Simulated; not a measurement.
# LiF (001) on BaMoO3(001): work function and capacitance, part 3 of 5

How does LiF (001) on BaMoO3(001) act as a gate dielectric or work-function layer?

Plane-wave DFT, PBE, built-in PAW.

So far, work function, upper face (eV): step 2 (the bare metal) 3.31; step 3 (19 atoms, units 1) 3.27.

### 6. Film on the metal, relaxed, 23 atoms, units 2

System of this step: 2 units of LiF (001) on BaMoO3(001). The cell holds 23 atoms: 3 Ba, 9 O, 3 Mo, 4 Li and 4 F. Its edges and angles: a = 4.030 Å, b = 4.030 Å, c = 32.351 Å, α = 90.0°, β = 90.0°, γ = 90.0°. Regions: metal, 15 atoms (3 Ba, 9 O and 3 Mo); film, 8 atoms (4 Li and 4 F). Vacuum lies along c.

The next thickness, treated alike, to see whether the work function has settled and what the added layers screen.

Input file input.yaml:

```yaml
crystal:
  lattice:
    - [4.0300000026, 0.0, 0.0]
    - [0.0, 4.0300000026, 0.0]
    - [0.0, 0.0, 32.3505446525]
  atoms:
    - { symbol: Ba, position: [0.0, 0.0, 0.2782024259] }
    - { symbol: O, position: [0.5, 0.5, 0.2782024259] }
    - { symbol: Mo, position: [0.5, 0.5, 0.3407673363] }
    - { symbol: O, position: [0.0, 0.5, 0.3407673363] }
    - { symbol: O, position: [0.5, 0.0, 0.3407673363] }
    - { symbol: Ba, position: [0.0, 0.0, 0.4033322468] }
    - { symbol: O, position: [0.5, 0.5, 0.4033322468] }
    - { symbol: Mo, position: [0.5, 0.5, 0.4658971573] }
    - { symbol: O, position: [0.0, 0.5, 0.4658971573] }
    - { symbol: O, position: [0.5, 0.0, 0.4658971573] }
    - { symbol: Ba, position: [0.0, 0.0, 0.5284620678] }
    - { symbol: O, position: [0.5, 0.5, 0.5284620678] }
    - { symbol: Mo, position: [0.5, 0.5, 0.5910269783] }
    - { symbol: O, position: [0.0, 0.5, 0.5910269783] }
    - { symbol: O, position: [0.5, 0.0, 0.5910269783] }
    - { symbol: Li, position: [0.5, 0.0, 0.6595111421] }
    - { symbol: Li, position: [0.0, 0.5, 0.6595111421] }
    - { symbol: F, position: [0.5, 0.5, 0.6595111421] }
    - { symbol: F, position: [0.0, 0.0, 0.6595111421] }
    - { symbol: Li, position: [0.5, 0.5, 0.7217975741] }
    - { symbol: Li, position: [0.0, 0.0, 0.7217975741] }
    - { symbol: F, position: [0.5, 0.0, 0.7217975741] }
    - { symbol: F, position: [0.0, 0.5, 0.7217975741] }
kpoints:
  mp_grid: { grid: [8, 8, 1] }
hamiltonian:
  xc: pbe
scf:
  occupations: { method: fermi_dirac, width: 0.1 }
  convergence: { dr2_threshold: 1.0e-09 }
efield:
  axis: 3
  dipole_correction: true
  ramp_position: 0.97
  ramp_width: 0.06
relax:
  f_tol: 0.01
  max_steps: 90
  constraints: [{ sites: [0, 1, 2, 3, 4, 5, 6] }]
output:
  dos: { projected: true, e_range: [-8, 6] }
  bader: true
  write_potential: true
  write_density: true
  volumetric_format: npy
  elf: true
```

Run with:

```
dft run input.yaml --threads 4 --pin off --max-ram 8192MiB --backend cpu --events-out ev --progress --plain --runs-dir out
```

Numbers of over 12 decimals in the logs are rounded to 6 here.

The log of the run:

```text
[...]
Crystal: 23 atoms, lattice volume = 525.402 Å³
Basis set: ecut = 420 eV, 10301 PW (Γ), exchange–correlation on 54×54×450 points (8 copies of the dense FFT grid, shifted against one another)
Bands: 106, of which v1, the nominal top of the filled ones, is band 83 counted from 1 (82 counted from 0)
Symmetry: 8 space group operations
[...]
k-points: 15 of 64
[...]
SCF iter   1: F=—  HF=-41899.824676 eV  |F-HF|=—  |Δ(HF+E_count)|=         —  Δρ=6.50e-3  dr2=2.73e0  ethr=1.77e-3  p=-0.107 e·Å  D=-3.69e-2 V/Å  ΔV_dip=1.19 eV  dr2_dipole=7.53e-1  V_vac-E_F(+/−)=2.74/1.55 eV  ⟨swp⟩=9.0  Hψ=7764  notcnv=0  defer=45
[...]
SCF iter  15: F=-41899.786786 eV  HF=-41899.786786 eV  |F-HF|=3.06e-10  |Δ(HF+E_count)|=  7.57e-10  Δρ=1.95e-7  dr2=1.92e-10  ethr=1.00e-12  p=-0.012 e·Å  D=-4.05e-3 V/Å  ΔV_dip=0.13 eV  dr2_dipole=1.32e-16  V_vac-E_F(+/−)=1.83/1.70 eV  ⟨swp⟩=15.0  Hψ=11165  notcnv=0
[...]
SCF 1 converged in 15 iterations: F = -41899.786786 eV  dr2 = 1.92e-10
[...]
relax step   1: F+E_penalty+E_count = -41899.78678569 eV  Δ(F+E_penalty+E_count) = +0.000e0 eV  max|allowed force component| = 1.817e0 eV/Å  Δτ_max = 0.0000 Å  (15 SCF iters, accepted)
[...]
SCF iter  13: F=-41899.874569 eV  HF=-41899.874569 eV  |F-HF|=6.33e-10  |Δ(HF+E_count)|=   2.97e-9  Δρ=1.70e-7  dr2=1.49e-10  ethr=1.00e-12  p=-0.079 e·Å  D=-2.71e-2 V/Å  ΔV_dip=0.88 eV  dr2_dipole=3.38e-12  V_vac-E_F(+/−)=2.56/1.68 eV  ⟨swp⟩=14.2  Hψ=11391  notcnv=0
[...]
SCF 2 converged in 13 iterations: F = -41899.874569 eV  dr2 = 1.49e-10
relax step   2: F+E_penalty+E_count = -41899.87456860 eV  Δ(F+E_penalty+E_count) = -8.778e-2 eV  max|allowed force component| = 6.875e-1 eV/Å  Δτ_max = 0.1950 Å  (13 SCF iters, accepted)
[...]
SCF iter  12: F=-41899.938971 eV  HF=-41899.938971 eV  |F-HF|=1.61e-9  |Δ(HF+E_count)|=   8.53e-9  Δρ=3.06e-7  dr2=6.83e-10  ethr=1.00e-12  p=-0.097 e·Å  D=-3.33e-2 V/Å  ΔV_dip=1.08 eV  dr2_dipole=4.66e-11  V_vac-E_F(+/−)=2.76/1.68 eV  ⟨swp⟩=14.3  Hψ=10888  notcnv=0
[...]
SCF 3 converged in 12 iterations: F = -41899.938971 eV  dr2 = 6.83e-10
relax step   3: F+E_penalty+E_count = -41899.93897082 eV  Δ(F+E_penalty+E_count) = -6.440e-2 eV  max|allowed force component| = 1.992e-1 eV/Å  Δτ_max = 0.1088 Å  (12 SCF iters, accepted)
[...]
relax step   4: F+E_penalty+E_count = -41899.95664912 eV  Δ(F+E_penalty+E_count) = -1.768e-2 eV  max|allowed force component| = 1.466e-1 eV/Å  Δτ_max = 0.0786 Å  (11 SCF iters, accepted)
[...]
relax step   5: F+E_penalty+E_count = -41899.96282054 eV  Δ(F+E_penalty+E_count) = -6.171e-3 eV  max|allowed force component| = 7.612e-2 eV/Å  Δτ_max = 0.0729 Å  (10 SCF iters, accepted)
[...]
relax step   6: F+E_penalty+E_count = -41899.96471725 eV  Δ(F+E_penalty+E_count) = -1.897e-3 eV  max|allowed force component| = 2.758e-2 eV/Å  Δτ_max = 0.0380 Å  (11 SCF iters, accepted)
[...]
relax step   7: F+E_penalty+E_count = -41899.96487000 eV  Δ(F+E_penalty+E_count) = -1.528e-4 eV  max|allowed force component| = 2.106e-2 eV/Å  Δτ_max = 0.0077 Å  (8 SCF iters, accepted)
[...]
relax step   8: F+E_penalty+E_count = -41899.96497544 eV  Δ(F+E_penalty+E_count) = -1.054e-4 eV  max|allowed force component| = 1.003e-2 eV/Å  Δτ_max = 0.0075 Å  (8 SCF iters, accepted)
SCF iter   1: F=—  HF=-41899.963173 eV  |F-HF|=—  |Δ(HF+E_count)|=         —  Δρ=1.10e-4  dr2=1.40e-4  ethr=5.54e-7  p=-0.096 e·Å  D=-3.30e-2 V/Å  ΔV_dip=1.07 eV  dr2_dipole=2.83e-5  V_vac-E_F(+/−)=2.76/1.69 eV  ⟨swp⟩=2.0  Hψ=3187  notcnv=0  defer=5
[...]
SCF iter   8: F=-41899.964983 eV  HF=-41899.964983 eV  |F-HF|=1.53e-10  |Δ(HF+E_count)|=  3.20e-10  Δρ=1.47e-7  dr2=1.18e-10  ethr=1.00e-12  p=-0.095 e·Å  D=-3.28e-2 V/Å  ΔV_dip=1.06 eV  dr2_dipole=4.06e-11  V_vac-E_F(+/−)=2.75/1.69 eV  ⟨swp⟩=8.9  Hψ=9775  notcnv=0
[...]
SCF 9 converged in 8 iterations: F = -41899.964983 eV  dr2 = 1.18e-10
relax step   9: F+E_penalty+E_count = -41899.96498319 eV  Δ(F+E_penalty+E_count) = -7.753e-6 eV  max|allowed force component| = 2.552e-3 eV/Å  Δτ_max = 0.0035 Å  (8 SCF iters, accepted)
[...]
SCF converged after 8 iterations
Free energy (F): -41899.964983 eV
[...]
Internal energy: -41899.787803 eV  (E = F + TS)
E sigma→0 (E₀):  -41899.876393 eV
Entropy (-TS):   -0.177181 eV (-7.704 meV/atom)
Fermi energy:    5.051458 eV
Dipole field:    D = -0.032804 V/Å  (p = -0.095248 e·Å, saw-weighted, corrected)
Work function:   Φ+ = 2.7505 eV   Φ− = 1.6887 eV
[...]
--- Forces (eV/Å), atoms counted from 1 ---
  atom   1  Ba     0.00000000     0.00000000     0.29236561
  atom   2  O     -0.00000000     0.00000000    -0.16429787
  atom   3  Mo    -0.00000000    -0.00000000    -0.23845370
  atom   4  O     -0.00000000     0.00000000    -0.20581464
  atom   5  O     -0.00000000     0.00000000    -0.20581464
  atom   6  Ba     0.00000000     0.00000000     0.14336573
  atom   7  O      0.00000000    -0.00000000     0.37956202
  atom   8  Mo    -0.00000000    -0.00000000    -0.00051912
  atom   9  O      0.00000000    -0.00000000    -0.00010734
  atom  10  O     -0.00000000     0.00000000    -0.00010734
  atom  11  Ba     0.00000000    -0.00000000     0.00047912
  atom  12  O     -0.00000000     0.00000000    -0.00033272
  atom  13  Mo    -0.00000000    -0.00000000    -0.00255214
  atom  14  O      0.00000000     0.00000000     0.00084975
  atom  15  O     -0.00000000     0.00000000     0.00084975
  atom  16  Li    -0.00000000     0.00000000    -0.00011129
  atom  17  Li     0.00000000     0.00000000    -0.00011129
  atom  18  F      0.00000000    -0.00000000     0.00020889
  atom  19  F      0.00000000    -0.00000000     0.00148068
  atom  20  Li     0.00000000    -0.00000000     0.00005329
  atom  21  Li    -0.00000000     0.00000000    -0.00025229
  atom  22  F      0.00000000     0.00000000    -0.00042978
  atom  23  F     -0.00000000     0.00000000    -0.00042978
  max |Σ_I F_I| component: 1.19e-4 eV/Å
--- Band table (eV; the first three rows and the last of 15) ---
  k-point 0: bands = [... 79 lower, 1.6329, 3.2243, 3.3168, 3.5871, 3.5967, 3.5967, 4.5626, 4.5626, ... 19 higher]
  k-point 1: bands = [... 79 lower, 1.6880, 3.5851, 3.6853, 3.7543, 3.9113, 4.0420, 4.5744, 4.6709, ... 19 higher]
  k-point 2: bands = [... 79 lower, 1.7396, 3.6351, 4.5374, 4.5557, 4.6684, 4.6874, 4.9104, 5.1058, ... 19 higher]
  k-point 14: bands = [... 79 lower, 2.3393, 5.8599, 5.8599, 6.2074, 6.2074, 6.4919, 6.5692, 6.5692, ... 19 higher]
--- Relaxed structure (9 steps of the walk, 9 accepted, 0 SCFs on fresh bases) ---
  F+E_penalty+E_count = -41899.96498319 eV   max|allowed force component| = 2.552e-3 eV/Å
  atoms:
    - { symbol: Ba, position: [0.0, 0.0, 0.278202] }
    - { symbol: O, position: [0.5, 0.5, 0.278202] }
    - { symbol: Mo, position: [0.5, 0.5, 0.340767] }
    - { symbol: O, position: [0.0, 0.5, 0.340767] }
    - { symbol: O, position: [0.5, 0.0, 0.340767] }
    - { symbol: Ba, position: [0.0, 0.0, 0.403332] }
    - { symbol: O, position: [0.5, 0.5, 0.403332] }
    - { symbol: Mo, position: [0.5, 0.5, 0.465452] }
    - { symbol: O, position: [-3.598867414291353e-19, 0.5, 0.465666] }
    - { symbol: O, position: [0.5, 0.0, 0.465666] }
    - { symbol: Ba, position: [3.746752710483778e-18, 0, 0.530864] }
    - { symbol: O, position: [0.5, 0.5, 0.527931] }
    - { symbol: Mo, position: [0.5, 0.5, 0.589267] }
    - { symbol: O, position: [9.623694386321384e-19, 0.5, 0.591644] }
    - { symbol: O, position: [0.5, 0.0, 0.591644] }
    - { symbol: Li, position: [0.5, 0.0, 0.660943] }
    - { symbol: Li, position: [2.233420136596181e-18, 0.5, 0.660943] }
    - { symbol: F, position: [0.5, 0.5, 0.658046] }
    - { symbol: F, position: [9.691337988945816e-18, 0.0, 0.665725] }
    - { symbol: Li, position: [0.5, 0.5, 0.727570] }
    - { symbol: Li, position: [3.549827089802773e-18, 0.0, 0.724074] }
    - { symbol: F, position: [0.5, 0.0, 0.727226] }
    - { symbol: F, position: [8.465736910379565e-18, 0.5, 0.727226] }
--- Bader charges: 23 sites ---
  site symbol  charge [e]  shift [e]
     0     Ba      1.4902     0.0000
     1      O     -1.3262     0.0004
     2     Mo      2.1304     0.0023
     3      O     -1.2241     0.0008
     4      O     -1.2241     0.0008
     5     Ba      1.5285     0.0000
     6      O     -1.2148     0.0008
     7     Mo      2.1465     0.0023
     8      O     -1.2128     0.0008
     9      O     -1.2128     0.0008
    10     Ba      1.5331     0.0000
    11      O     -1.1978     0.0010
    12     Mo      2.0896     0.0021
    13      O     -1.1785     0.0009
    14      O     -1.1785     0.0009
    15     Li      0.9051     0.0008
    16     Li      0.9051     0.0008
    17      F     -0.8608     0.0005
    18      F     -0.8998     0.0009
    19     Li      0.9126     0.0007
    20     Li      0.9054     0.0009
    21      F     -0.9083     0.0007
    22      F     -0.9083     0.0007
  estimated error of the sums over rays = 5.9e-4 e
```

Elapsed: 8.7 min, on 4 threads of Intel Xeon at 2.50GHz (Skylake/Cascade Lake), shared host; peak memory 2 GiB; 32 min of CPU time.

Step by step:

```tsv
step	energy less that of the first step (eV)	largest force component (eV/Å)
1	0.0000	1.8174
2	-0.0878	0.6875
3	-0.1522	0.1992
4	-0.1699	0.1466
5	-0.1760	0.0761
6	-0.1779	0.0276
7	-0.1781	0.0211
8	-0.1782	0.0100
9	-0.1782	0.0026
```

The run keeps the 8 symmetry operations that it works with, so distortions that break them were not tested.

The atoms that moved most (Å):

```tsv
atom	dx	dy	dz	length
F19	0.000	0.000	0.201	0.201
Li20	0.000	0.000	0.187	0.187
F22	0.000	0.000	0.176	0.176
F23	0.000	0.000	0.176	0.176
Ba11	0.000	0.000	0.078	0.078
Li21	0.000	0.000	0.074	0.074
Mo13	0.000	0.000	-0.057	0.057
F18	0.000	0.000	-0.047	0.047
```

This step gave:

| Item | Value |
| --- | --- |
| energy at zero smearing | -41899.8764 eV |
| work function, upper face | 2.750 eV |
| work function, lower face | 1.689 eV |
| dipole along the normal | -0.09525 e·Å |
| step between the vacuum levels | 1.062 eV |

The density of states has structure finer than the step of the table below, so its rows give means over 0.25 eV, whole bins alone (the curve runs from -8 to 2 eV). Peaks (eV: height): -7.960: 32.9, -6.000: 32.4, -5.400: 27.1, -5.120: 29.4, -4.950: 30.3, -4.840: 32.8, -4.070: 28.9.

Density of states against energy, zero at the Fermi level; means over each step:

```tsv
energy (eV)	density of states (states/eV a cell)
-7.75	8.20
-7.50	17.2
-7.25	12.4
-7.00	7.61
-6.75	8.51
-6.50	15.1
-6.25	18.6
-6.00	25.8
-5.75	23.6
-5.50	21.3
-5.25	20.7
-5.00	25.0
-4.75	13.0
-4.50	7.27
-4.25	18.5
-4.00	19.1
-3.75	15.1
-3.50	10.8
-3.25	9.79
-3.00	2.43
-2.75	0.461
-2.50	0
-2.25	0
-2.00	0
-1.75	0.110
-1.50	0.928
-1.25	3.64
-1.00	2.73
-0.75	2.49
-0.50	4.41
-0.25	6.15
0.00	5.59
0.25	8.77
0.50	12.7
0.75	11.7
1.00	8.65
1.25	6.53
1.50	3.18
1.75	4.18
```

Projected DOS per atom over height of the atomic layer and energy from the Fermi level. Layers: BaO MoO2 BaO MoO2 BaO MoO2 Li2F2 Li2F2 from below.

Ten even steps from '0' (0.00 states/eV) to '9' (2.14 states/eV), each cell a mean:
```
10000100
11020200
14030400
14150300
02010200
02010200
00010100
00010000
00000000
00000000
00000000
71010100
63243500
64663600
13130201
13121559
14243546
17566335
04232325
03130100
01331360
04031250
```
Columns: height of the atomic layer (Å) from 9 to 23.5 (not evenly spaced); rows upwards: energy from the Fermi level (eV) from -7.95 to 1.95.

Electrostatic potential energy in the ca plane at fractional y = 0.500, with atoms of O and Mo and Li and F within 0.2 Å of it. With pseudopotentials it is smooth inside the atoms' cores, unlike the true potential.

Ten even steps from '0' (-65 eV) to '9' (7 eV), each cell a mean:
```
99996337999999973369999999843599865689843599
99999779999999997799999999977899988899987999
99998778999999987789999999877899999999999999
78985235898789852258987898522589977999988899
35861002784358620026853476200268743699865689
24861002674247610016742376100168633599854689
57973014786568730037865687300379855799976799
99987557999999875578999999755789999999999999
99999889999999998899999999988999999999999999
99997558999999985589999999854799976799965799
99995236999999962269999999732599854689733599
```
Columns run along c (16.0 Å, from fractional 0.28 to 0.78 of the cell; values clipped at the 3rd and 97th percentile), rows up along a (4.0 Å). Atoms in or near the plane, at fractional coordinates: Mo at (0.34, 0.50), O at (0.34, 0.00), O at (0.40, 0.50), Mo at (0.47, 0.50), O at (0.47, 0.00), O at (0.53, 0.50), Mo at (0.59, 0.50), O at (0.59, 0.00), Li at (0.66, 0.00), F at (0.66, 0.50), Li at (0.73, 0.50), F at (0.73, 0.00).

Valence density in the ca plane at fractional y = 0.500, with atoms of O and Mo and Li and F within 0.2 Å of it. It is the smooth field of the valence electrons, not physical close to the nuclei.

Values in units of 1e0 e/Å³, 6 rows by 16 columns, each cell a mean:
```
1.3 2.4 0.1 0.1 1.2 2.5 0.1 0.1 0.9 2.7 0.2 1.6 0.2 3.8 0.7 0.0
0.6 1.0 0.3 0.4 0.6 1.0 0.3 0.5 0.6 1.0 0.2 0.5 0.1 0.2 0.1 0.0
2.9 4.4 1.9 3.5 2.7 4.6 1.7 3.7 2.6 4.7 0.9 6.2 0.3 2.8 0.2 0.0
2.2 3.5 1.4 2.5 2.1 3.6 1.2 2.6 2.0 3.7 0.6 4.0 0.2 1.6 0.1 0.0
0.5 0.8 0.2 0.2 0.5 0.8 0.2 0.2 0.4 0.8 0.1 0.2 0.1 0.5 0.1 0.0
1.8 3.3 0.1 0.1 1.6 3.6 0.1 0.1 1.2 3.9 0.2 3.0 0.3 6.0 1.0 0.0
```
Columns run along c (16.0 Å, from fractional 0.31 to 0.81 of the cell), rows up along a (4.0 Å). Atoms in or near the plane, at fractional coordinates: Mo at (0.34, 0.50), O at (0.34, 0.00), O at (0.40, 0.50), Mo at (0.47, 0.50), O at (0.47, 0.00), O at (0.53, 0.50), Mo at (0.59, 0.50), O at (0.59, 0.00), Li at (0.66, 0.00), F at (0.66, 0.50), Li at (0.73, 0.50), F at (0.73, 0.00).

ELF in the ca plane at fractional y = 0.500, with atoms of O and Mo and Li and F within 0.2 Å of it. It is the smooth field of the valence electrons, not physical close to the nuclei.

Ten even steps from '0' (0.00 × 1e-1) to '9' (9.88 × 1e-1), each cell a mean:
```
10000477686200003776773059603776774200000000
00100257763100001467651001001578763100000000
13542112221135421122210134310133321000000000
37875145552378751455521477740001000000000000
57676266673476772566731676762059710000000000
57467265463474672554631775772079910000000000
47776257662477762576631577861025300000000000
25763123321257641233310256520011110000000000
01221134442012211344431011000366642100000000
10000377775100002677873025302687874100000000
20001586477200004764784069803775775200000000
```
Columns run along c (16.0 Å, from fractional 0.38 to 0.87 of the cell), rows up along a (4.0 Å). Atoms in or near the plane, at fractional coordinates: O at (0.40, 0.50), Mo at (0.47, 0.50), O at (0.47, 0.00), O at (0.53, 0.50), Mo at (0.59, 0.50), O at (0.59, 0.00), Li at (0.66, 0.00), F at (0.66, 0.50), Li at (0.73, 0.50), F at (0.73, 0.00).

The relaxation took 9 steps and lowered the energy by 0.18 eV; the largest force on the free atoms ends at 0.0026 eV/Å.

The work function is now 2.75 eV, -0.56 eV from the bare metal.

### 7. Single point, 23 atoms, units 2, field 0.1 V/Å

Input file input.yaml:

```yaml
crystal:
  lattice:
    - [4.0300000026, 0.0, 0.0]
    - [0.0, 4.0300000026, 0.0]
    - [0.0, 0.0, 32.3505446525]
  atoms:
    - { symbol: Ba, position: [0.0, 0.0, 0.2782024259] }
    - { symbol: O, position: [0.5, 0.5, 0.2782024259] }
    - { symbol: Mo, position: [0.5, 0.5, 0.3407673363] }
    - { symbol: O, position: [0.0, 0.5, 0.3407673363] }
    - { symbol: O, position: [0.5, 0.0, 0.3407673363] }
    - { symbol: Ba, position: [0.0, 0.0, 0.4033322468] }
    - { symbol: O, position: [0.5, 0.5, 0.4033322468] }
    - { symbol: Mo, position: [0.5, 0.5, 0.4654522278] }
    - { symbol: O, position: [0.0, 0.5, 0.4656664077] }
    - { symbol: O, position: [0.5, 0.0, 0.4656664077] }
    - { symbol: Ba, position: [0.0, 0.0, 0.5308643842] }
    - { symbol: O, position: [0.5, 0.5, 0.5279313715] }
    - { symbol: Mo, position: [0.5, 0.5, 0.5892666898] }
    - { symbol: O, position: [0.0, 0.5, 0.5916440235] }
    - { symbol: O, position: [0.5, 0.0, 0.5916440235] }
    - { symbol: Li, position: [0.5, 0.0, 0.6609431506] }
    - { symbol: Li, position: [0.0, 0.5, 0.6609431506] }
    - { symbol: F, position: [0.5, 0.5, 0.6580458451] }
    - { symbol: F, position: [0.0, 0.0, 0.6657249656] }
    - { symbol: Li, position: [0.5, 0.5, 0.727570076] }
    - { symbol: Li, position: [0.0, 0.0, 0.7240736271] }
    - { symbol: F, position: [0.5, 0.0, 0.7272255753] }
    - { symbol: F, position: [0.0, 0.5, 0.7272255753] }
kpoints:
  mp_grid: { grid: [8, 8, 1] }
hamiltonian:
  xc: pbe
scf:
  occupations: { method: fermi_dirac, width: 0.1 }
  convergence: { dr2_threshold: 1.0e-10 }
efield:
  axis: 3
  dipole_correction: true
  ramp_position: 0.97
  ramp_width: 0.06
  amplitude: 0.1
output:
  write_potential: true
  write_density: true
  volumetric_format: npy
```

The log of the run:

```text
[...]
Crystal: 23 atoms, lattice volume = 525.402 Å³
Basis set: ecut = 420 eV, 10301 PW (Γ)
Bands: 106, of which v1, the nominal top of the filled ones, is band 83 counted from 1 (82 counted from 0)
Symmetry: 8 space group operations
[...]
k-points: 15 of 64
[...]
k-point 0: bands = [... 79 lower, 1.4844, 3.0695, 3.1622, 3.4326, 3.4444, 3.4444, 4.4110, 4.4110, ... 19 higher]
  k-point 1: bands = [... 79 lower, 1.5426, 3.4322, 3.5311, 3.5998, 3.7589, 3.8881, 4.4227, 4.5193, ... 19 higher]
  k-point 2: bands = [... 79 lower, 1.5943, 3.4825, 4.3845, 4.4012, 4.5156, 4.5339, 4.7569, 4.9541, ... 19 higher]
  k-point 14: bands = [... 79 lower, 2.1916, 5.7064, 5.7064, 6.0547, 6.0547, 6.3380, 6.4167, 6.4167, ... 19 higher]
[key lines of the parts left out:]
SCF converged after 30 iterations
Free energy (F): -41899.962828 eV
Fermi energy:    4.895363 eV
Dipole field:    D = 0.025099 V/Å  (p = 0.072877 e·Å, saw-weighted, corrected)
```

Wall time 2.7 min (4 threads); peak memory 1.9 GiB.

The dipole is 0.0729 e·Å.

### 8. Single point, 23 atoms, units 2, field -0.1 V/Å

Changes to input.yaml since step 7:

```diff
@@ -41,3 +41,3 @@
   ramp_width: 0.06
-  amplitude: 0.1
+  amplitude: -0.1
 output:
```

The log of the run:

```text
[...]
Crystal: 23 atoms, lattice volume = 525.402 Å³
Basis set: ecut = 420 eV, 10301 PW (Γ)
Bands: 106, of which v1, the nominal top of the filled ones, is band 83 counted from 1 (82 counted from 0)
Symmetry: 8 space group operations
[...]
k-points: 15 of 64
[...]
k-point 0: bands = [... 79 lower, 1.7775, 3.3763, 3.4685, 3.7390, 3.7458, 3.7458, 4.7110, 4.7110, ... 19 higher]
  k-point 1: bands = [... 79 lower, 1.8283, 3.7349, 3.8366, 3.9058, 4.0606, 4.1931, 4.7229, 4.8192, ... 19 higher]
  k-point 2: bands = [... 79 lower, 1.8797, 3.7846, 4.6873, 4.7074, 4.8180, 4.8379, 5.0612, 5.2544, ... 19 higher]
  k-point 14: bands = [... 79 lower, 2.4836, 6.0104, 6.0104, 6.3570, 6.3570, 6.6430, 6.7185, 6.7185, ... 19 higher]
[key lines of the parts left out:]
SCF converged after 27 iterations
Free energy (F): -41899.981715 eV
Fermi energy:    5.204771 eV
Dipole field:    D = -0.089620 V/Å  (p = -0.260217 e·Å, saw-weighted, corrected)
```

Wall time 2.7 min (4 threads); peak memory 1.9 GiB.

The dipole is -0.260 e·Å.

(Continued in part 4 of 5.)

[Logs are printed without paths, hosts, clocks, repeated set-up lines and the standing remarks that a program may print on its own settings, such as how far it seeks lower states.]

[Hosts, paths, dates, database ids (printed as entryN), source tags and the programs' standing remarks are cut or masked in the printed files.]

[Maps of the electrostatic potential energy from the program leave out the sawtooth potential of an applied field or a dipole correction, so their vacuum need not be flat; planar profiles and work functions include it.]
